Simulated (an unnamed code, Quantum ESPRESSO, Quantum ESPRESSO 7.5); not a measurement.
**1T-SnBr2, 1 layer: simulated STM images**

What would a tunnelling microscope show on 1T-SnBr2, 1 layer at either bias?

Method: plane-wave DFT, LDA, GBRV ultrasoft pseudopotentials (geometry and cross-check by the unnamed code with PAW datasets; geometry under PBE), in Quantum ESPRESSO 7.5.

## Step 1: The structure

The cell holds 3 atoms: 2 Br and 1 Sn. Cell: a = 3.534 Å, b = 3.534 Å, c = 19.027 Å, α = 90.0°, β = 90.0°, γ = 120.0°. It derives from SnBr2. Vacuum lies along c.

This sheet is a model structure: its symmetry is held, and its stability is not tested here.

## Step 2: Relaxation with the unnamed code

The geometry comes first, from a plane-wave PAW code, so that the later runs on this slab share one structure.

The input, input.yaml:

```yaml
crystal:
  lattice:
    - [3.534353, 0.0, 0.0]
    - [-1.7671765, 3.0608394839, 0.0]
    - [0.0, 0.0, 19.026718712]
  atoms:
    - { symbol: Br, position: [0.6666666667, 0.3333333333, 0.4204613586] }
    - { symbol: Sn, position: [0.0, 0.0, 0.5] }
    - { symbol: Br, position: [0.3333333333, 0.6666666667, 0.5795386414] }
kpoints:
  mp_grid: { grid: [12, 12, 1] }
hamiltonian:
  xc: pbe
scf:
  occupations: { method: fermi_dirac, width: 0.05 }
  convergence: { dr2_threshold: 1.0e-08 }
relax:
  f_tol: 0.02
output:
  write_potential: true
  write_density: true
  volumetric_format: npy
```

On the command line:

```bash
> dft run input.yaml --threads 4 --pin off --max-ram 8192MiB --backend cpu --events-out ev --progress --plain --runs-dir out
```

Numbers of over 12 decimals in the logs are rounded to 6 here.

Log:

```text
Engine: dft, aarch64-unknown-linux-gnu
Pseudopotentials: kind: paw
Pseudopotential: Br, paw, valence charge 7, recommended cutoff 420 eV (normal), Br.paw
Pseudopotential: Sn, paw, valence charge 14, recommended cutoff 420 eV (normal), Sn.paw
Functional definition: PBE
  parameter kappa = 0.804
  parameter beta = 0.066725
  exchange = pbe_x(kappa = kappa, mu = beta*pi^2/3)
  correlation = pbe_c(beta = beta)
Crystal: 3 atoms, lattice volume = 205.833 Å³
Basis set: ecut = 420 eV, 3993 PW (Γ), exchange–correlation on 48×48×256 points (8 copies of the dense FFT grid, shifted against one another)
Bands: 18, of which v1, the nominal top of the filled ones, is band 14 counted from 1 (13 counted from 0)
Symmetry: 12 space group operations
Space group: P-3m1 (ITA 164), of the structure as read, at distance tolerance 5.9e-5 Å
k-points: 19 of 144
Non-local potential: Br, projectors of the file, l = 0: 2, l = 1: 2, l = 2: 2
Non-local potential: Sn, projectors of the file, l = 0: 2, l = 1: 2, l = 2: 2, l = 3: 2
PAW form: soft (Blöchl's): semilocal exchange-correlation on the pseudo side does not see the compensation charge
PAW one-centre angular grid: Br, 110 points (default); XC on 64 Gauss nodes
PAW one-centre angular grid: Sn, 590 points (default); XC on 64 Gauss nodes
Initial density: superposition of atomic densities (neutral atoms: chi_scale 0, normalization atom), corrected by the library's trained network
Initial wavefunctions: pseudopotential atomic-orbital guess
Functional: x = pbe(κ = 0.804, μ = 0.219515), c = pbe(β = 0.066725)
SCF iter   1: F=—  HF=-11588.638809 eV  |F-HF|=—  |Δ(HF+E_count)|=         —  Δρ=2.74e-3  dr2=4.34e-2  ethr=1.77e-3  ⟨swp⟩=10.1  Hψ=2539  notcnv=0
preconditioner: auto → none  [insulator: Δε(μ)=0.914 eV  Ē_g=16.649 eV  σ=0.050 eV  W_gap=1.00  n_scr=10 (ndim 8)  ℏωp=13.7 eV  f_vac=0.649  D(μ)=0.00/eV (n_scr^D=0)  ε∞_Penn≈1.7]
SCF iter   2: F=—  HF=-11588.635372 eV  |F-HF|=—  |Δ(HF+E_count)|=   3.44e-3  Δρ=1.90e-3  dr2=2.07e-2  ethr=1.55e-4  ⟨swp⟩=3.4  Hψ=928  notcnv=0
SCF iter   3: F=—  HF=-11588.630945 eV  |F-HF|=—  |Δ(HF+E_count)|=   4.43e-3  Δρ=1.04e-3  dr2=1.47e-3  ethr=7.39e-5  ⟨swp⟩=2.4  Hψ=533  notcnv=0
SCF iter   4: F=—  HF=-11588.631356 eV  |F-HF|=—  |Δ(HF+E_count)|=   4.11e-4  Δρ=2.79e-4  dr2=8.91e-5  ethr=5.25e-6  ⟨swp⟩=2.4  Hψ=532  notcnv=0
SCF iter   5: F=—  HF=-11588.631438 eV  |F-HF|=—  |Δ(HF+E_count)|=   8.14e-5  Δρ=3.13e-5  dr2=2.03e-6  ethr=3.18e-7  ⟨swp⟩=2.5  Hψ=591  notcnv=0
SCF iter   6: F=—  HF=-11588.631422 eV  |F-HF|=—  |Δ(HF+E_count)|=   1.60e-5  Δρ=1.10e-5  dr2=2.65e-7  ethr=7.26e-9  ⟨swp⟩=2.2  Hψ=626  notcnv=0
SCF iter   7: F=—  HF=-11588.631421 eV  |F-HF|=—  |Δ(HF+E_count)|=   7.30e-8  Δρ=3.13e-6  dr2=3.56e-8  ethr=9.45e-10  ⟨swp⟩=2.0  Hψ=605  notcnv=0
SCF iter   8: F=-11588.631421 eV  HF=-11588.631421 eV  |F-HF|=5.46e-12  |Δ(HF+E_count)|=   1.03e-8  Δρ=2.63e-7  dr2=1.45e-10  ethr=3.57e-11  ⟨swp⟩=10.3  Hψ=2635  notcnv=0
SCF 1 converged in 8 iterations: F = -11588.631421 eV  dr2 = 1.45e-10
  greatest PAW one-centre occupation: 0.994 electrons in one spin orbital (limit 2), on the Sn atom at site 1 (counted from 0), in its partial waves of l = 2
relax step   1: F+E_penalty+E_count = -11588.63142146 eV  Δ(F+E_penalty+E_count) = +0.000e0 eV  max|allowed force component| = 5.676e0 eV/Å  Δτ_max = 0.0000 Å  (8 SCF iters, accepted)
Initial density: handed on by an earlier stage of this run
Initial wavefunctions: those handed on with the density
iter 1 solved again at ethr=3.77e-4 eV; its pass at ethr=3.10e-3 eV (dr2=1.05e-1 eV) is discarded
SCF iter   1: F=—  HF=-11590.459804 eV  |F-HF|=—  |Δ(HF+E_count)|=         —  Δρ=3.95e-3  dr2=1.04e-1  ethr=3.77e-4  ⟨swp⟩=1.4  Hψ=2287  notcnv=0
preconditioner: auto → none  [insulator: Δε(μ)=1.669 eV  Ē_g=16.108 eV  σ=0.050 eV  W_gap=1.00  n_scr=10 (ndim 8)  ℏωp=13.7 eV  f_vac=0.628  D(μ)=0.00/eV (n_scr^D=0)  ε∞_Penn≈1.7]
SCF iter   2: F=—  HF=-11590.455666 eV  |F-HF|=—  |Δ(HF+E_count)|=   4.14e-3  Δρ=2.65e-3  dr2=8.13e-2  ethr=3.71e-4  ⟨swp⟩=4.3  Hψ=857  notcnv=0
SCF iter   3: F=—  HF=-11590.436428 eV  |F-HF|=—  |Δ(HF+E_count)|=   1.92e-2  Δρ=1.12e-3  dr2=1.61e-3  ethr=2.90e-4  ⟨swp⟩=2.9  Hψ=621  notcnv=0
SCF iter   4: F=—  HF=-11590.436626 eV  |F-HF|=—  |Δ(HF+E_count)|=   1.98e-4  Δρ=1.70e-4  dr2=3.86e-5  ethr=5.74e-6  ⟨swp⟩=2.1  Hψ=508  notcnv=0
SCF iter   5: F=—  HF=-11590.436651 eV  |F-HF|=—  |Δ(HF+E_count)|=   2.47e-5  Δρ=3.72e-5  dr2=2.06e-6  ethr=1.38e-7  ⟨swp⟩=2.0  Hψ=608  notcnv=0
SCF iter   6: F=—  HF=-11590.436628 eV  |F-HF|=—  |Δ(HF+E_count)|=   2.28e-5  Δρ=5.37e-6  dr2=4.89e-8  ethr=7.34e-9  ⟨swp⟩=2.3  Hψ=558  notcnv=0
SCF iter   7: F=-11590.436628 eV  HF=-11590.436628 eV  |F-HF|=2.36e-11  |Δ(HF+E_count)|=   8.65e-9  Δρ=1.09e-6  dr2=1.62e-9  ethr=3.57e-11  ⟨swp⟩=10.4  Hψ=2635  notcnv=0
SCF 2 converged in 7 iterations: F = -11590.436628 eV  dr2 = 1.62e-9
  greatest PAW one-centre occupation: 0.993 electrons in one spin orbital (limit 2), on the Sn atom at site 1 (counted from 0), in its partial waves of l = 2
relax step   2: F+E_penalty+E_count = -11590.43662813 eV  Δ(F+E_penalty+E_count) = -1.805e0 eV  max|allowed force component| = 3.597e0 eV/Å  Δτ_max = 0.1950 Å  (7 SCF iters, accepted)
iter 1 solved again at ethr=6.01e-4 eV; its pass at ethr=3.10e-3 eV (dr2=1.68e-1 eV) is discarded
SCF iter   1: F=—  HF=-11591.494387 eV  |F-HF|=—  |Δ(HF+E_count)|=         —  Δρ=4.34e-3  dr2=1.63e-1  ethr=6.01e-4  ⟨swp⟩=1.6  Hψ=2040  notcnv=0
preconditioner: auto → none  [insulator: Δε(μ)=1.581 eV  Ē_g=15.710 eV  σ=0.050 eV  W_gap=1.00  n_scr=10 (ndim 8)  ℏωp=13.7 eV  f_vac=0.609  D(μ)=0.00/eV (n_scr^D=0)  ε∞_Penn≈1.8]
SCF iter   2: F=—  HF=-11591.499034 eV  |F-HF|=—  |Δ(HF+E_count)|=   4.65e-3  Δρ=3.83e-3  dr2=1.96e-1  ethr=5.81e-4  ⟨swp⟩=3.9  Hψ=851  notcnv=0
SCF iter   3: F=—  HF=-11591.457523 eV  |F-HF|=—  |Δ(HF+E_count)|=   4.15e-2  Δρ=1.22e-3  dr2=2.55e-3  ethr=5.81e-4  ⟨swp⟩=3.0  Hψ=664  notcnv=0
SCF iter   4: F=—  HF=-11591.457359 eV  |F-HF|=—  |Δ(HF+E_count)|=   1.64e-4  Δρ=2.09e-4  dr2=7.02e-5  ethr=9.10e-6  ⟨swp⟩=2.0  Hψ=528  notcnv=0
SCF iter   5: F=—  HF=-11591.457391 eV  |F-HF|=—  |Δ(HF+E_count)|=   3.21e-5  Δρ=7.63e-5  dr2=8.40e-6  ethr=2.51e-7  ⟨swp⟩=2.6  Hψ=637  notcnv=0
SCF iter   6: F=—  HF=-11591.457372 eV  |F-HF|=—  |Δ(HF+E_count)|=   1.88e-5  Δρ=1.57e-5  dr2=3.44e-7  ethr=3.00e-8  ⟨swp⟩=2.1  Hψ=566  notcnv=0
SCF iter   7: F=—  HF=-11591.457372 eV  |F-HF|=—  |Δ(HF+E_count)|=   1.54e-7  Δρ=1.94e-6  dr2=1.00e-8  ethr=1.23e-9  ⟨swp⟩=2.1  Hψ=610  notcnv=0
SCF iter   8: F=-11591.457372 eV  HF=-11591.457372 eV  |F-HF|=3.31e-10  |Δ(HF+E_count)|=   3.17e-9  Δρ=6.33e-7  dr2=5.04e-10  ethr=3.57e-11  ⟨swp⟩=10.0  Hψ=2385  notcnv=0
SCF 3 converged in 8 iterations: F = -11591.457372 eV  dr2 = 5.04e-10
relax step   3: F+E_penalty+E_count = -11591.45737173 eV  Δ(F+E_penalty+E_count) = -1.021e0 eV  max|allowed force component| = 1.681e0 eV/Å  Δτ_max = 0.1950 Å  (8 SCF iters, accepted)
[...]
relax step   4: F+E_penalty+E_count = -11591.79007431 eV  Δ(F+E_penalty+E_count) = -3.327e-1 eV  max|allowed force component| = 2.512e-1 eV/Å  Δτ_max = 0.1779 Å  (8 SCF iters, accepted)
[...]
relax step   5: F+E_penalty+E_count = -11591.79924764 eV  Δ(F+E_penalty+E_count) = -9.173e-3 eV  max|allowed force component| = 2.700e-2 eV/Å  Δτ_max = 0.0416 Å  (7 SCF iters, accepted)
SCF iter   1: F=—  HF=-11591.799392 eV  |F-HF|=—  |Δ(HF+E_count)|=         —  Δρ=1.11e-4  dr2=1.27e-4  ethr=4.66e-6  ⟨swp⟩=2.1  Hψ=847  notcnv=0
preconditioner: auto → none  [insulator: Δε(μ)=1.276 eV  Ē_g=15.354 eV  σ=0.050 eV  W_gap=1.00  n_scr=10 (ndim 8)  ℏωp=13.7 eV  f_vac=0.589  D(μ)=0.00/eV (n_scr^D=0)  ε∞_Penn≈1.8]
SCF iter   2: F=—  HF=-11591.799417 eV  |F-HF|=—  |Δ(HF+E_count)|=   2.53e-5  Δρ=1.34e-4  dr2=2.70e-4  ethr=4.54e-7  ⟨swp⟩=2.0  Hψ=622  notcnv=0
SCF iter   3: F=—  HF=-11591.799368 eV  |F-HF|=—  |Δ(HF+E_count)|=   4.96e-5  Δρ=2.41e-5  dr2=1.26e-6  ethr=4.54e-7  ⟨swp⟩=2.0  Hψ=439  notcnv=0
SCF iter   4: F=—  HF=-11591.799361 eV  |F-HF|=—  |Δ(HF+E_count)|=   7.04e-6  Δρ=4.81e-6  dr2=3.32e-8  ethr=4.51e-9  ⟨swp⟩=2.0  Hψ=513  notcnv=0
SCF iter   5: F=-11591.799361 eV  HF=-11591.799361 eV  |F-HF|=5.73e-10  |Δ(HF+E_count)|=  4.82e-10  Δρ=1.58e-6  dr2=2.95e-9  ethr=3.57e-11  ⟨swp⟩=10.1  Hψ=2523  notcnv=0
SCF 6 converged in 5 iterations: F = -11591.799361 eV  dr2 = 2.95e-9
relax step   6: F+E_penalty+E_count = -11591.79936078 eV  Δ(F+E_penalty+E_count) = -1.131e-4 eV  max|allowed force component| = 3.753e-4 eV/Å  Δτ_max = 0.0041 Å  (5 SCF iters, accepted)
NSCF: frozen V_eff on 19 k-points
the band table was solved once a step of the walk had ended and its energy, with any forces and stress, was formed, with the checks that follow a solve (2356 applications of the Hamiltonian). They found nothing against the state; the energy, forces and stress were not computed again (output.eigenvalues in the input reference)
SCF converged after 5 iterations
Free energy (F): -11591.799361 eV
Harris-Foulkes:  -11591.799361 eV  (|F-HF|=5.73e-10)
Internal energy: -11591.799360 eV  (E = F + TS)
E sigma→0 (E₀):  -11591.799360 eV
Entropy (-TS):   -0.000001 eV (-0.000 meV/atom)
Fermi energy:    -0.597031 eV
--- Per-component energies (eV) ---
  E_band       = -343.495401
  E_kinetic    = 454.274543
  E_local      = -11815.592004  (includes V_loc(G=0)·N_el)
  E_nonlocal   = 108.088653
  E_hartree    = 5792.695313
  E_xc         = -913.098824
  E_vxc        = -304.718004  (∫ρ·V_xc dr)
  E_paw        = -8625.176641  (= ΣΔE_a)
  E_vpaw       = -370.937178  (= ΣTr[D̂ρ^β])
  E_aug_tail   = -0.000001  (compensation charges beyond the density's cutoff)
  E_ewald      = 3407.009600
  E_smearing   = -0.000001  (= −TS)
  E_closure    = 0.000000  (closes the sum)
  Σ components = -11591.799361   (vs F -11591.799361, Δ=0.00e0)
--- Forces (eV/Å), atoms counted from 1 ---
  atom   1  Br    -0.00000000     0.00000000     0.00037532
  atom   2  Sn     0.00000000    -0.00000000     0.00000000
  atom   3  Br     0.00000000    -0.00000000    -0.00037532
  max |Σ_I F_I| component: 1.85e-17 eV/Å
--- Band table (eV; the first three rows and the last of 19) ---
  k-point 0: bands = [... 10 lower, -1.7557, -1.6989, -1.6652, -1.6652, 2.3664, 4.4019, 4.5823, 4.5823]
  k-point 1: bands = [... 10 lower, -2.0770, -1.8565, -1.7147, -1.4015, 2.6715, 3.8081, 4.4738, 4.5493]
  k-point 2: bands = [... 10 lower, -2.9158, -2.0994, -1.8614, -1.2858, 2.4623, 3.1975, 4.1734, 4.7872]
  k-point 18: bands = [... 10 lower, -4.9410, -3.7696, -3.7696, -2.1530, 0.5804, 0.5804, 3.2984, 7.8139]
--- Relaxed structure (6 steps of the walk, 6 accepted, 0 SCFs on fresh bases) ---
  F+E_penalty+E_count = -11591.79936078 eV   max|allowed force component| = 3.753e-4 eV/Å
  atoms:
    - { symbol: Br, position: [0.666667, 0.333333, 0.388645] }
    - { symbol: Sn, position: [0, 0, 0.5] }
    - { symbol: Br, position: [0.333333, 0.666667, 0.611355] }
```

Elapsed: 5.2 s, on 4 threads of Arm Neoverse V2, shared host; peak memory 0.56 GiB; 19 s of CPU time.

Relaxation path:

```tsv
step	energy less that of the first step (eV)	largest force component (eV/Å)
1	0.0000	5.6759
2	-1.8052	3.5975
3	-2.8260	1.6812
4	-3.1587	0.2512
5	-3.1678	0.0270
6	-3.1679	0.0004
```

The atoms that moved most (Å):

```tsv
atom	dx	dy	dz	length
Br3	0.000	0.000	0.605	0.605
Br1	0.000	0.000	-0.605	0.605
```

The relaxed structure:

```xyz
3
Lattice="3.5344 0.0000 0.0000 -1.7672 3.0608 0.0000 0.0000 0.0000 19.0267" Properties=species:S:1:pos:R:3
Br    1.7672    1.0203    7.3946
Sn    0.0000    0.0000    9.5134
Br    0.0000    2.0406   11.6321
```

The relaxation lowers the energy by 1056 meV an atom.

Read from the output:

```
free energy         : -11591.7994 eV
Fermi energy        : -0.5970 eV
gap by band count   : 1.279 eV
symmetry operations : 12
```

(Continued in part 2 of 4.)

[Logs are printed without paths, hosts, clocks, repeated set-up lines and the standing remarks that a program may print on its own settings, such as how far it seeks lower states.]

[Hosts, paths, dates, database ids (printed as entryN), source tags and the programs' standing remarks are cut or masked in the printed files.]

[Maps of the electrostatic potential energy from the unnamed code leave out the sawtooth potential of an applied field or a dipole correction, so their vacuum need not be flat; planar profiles and work functions include it.]
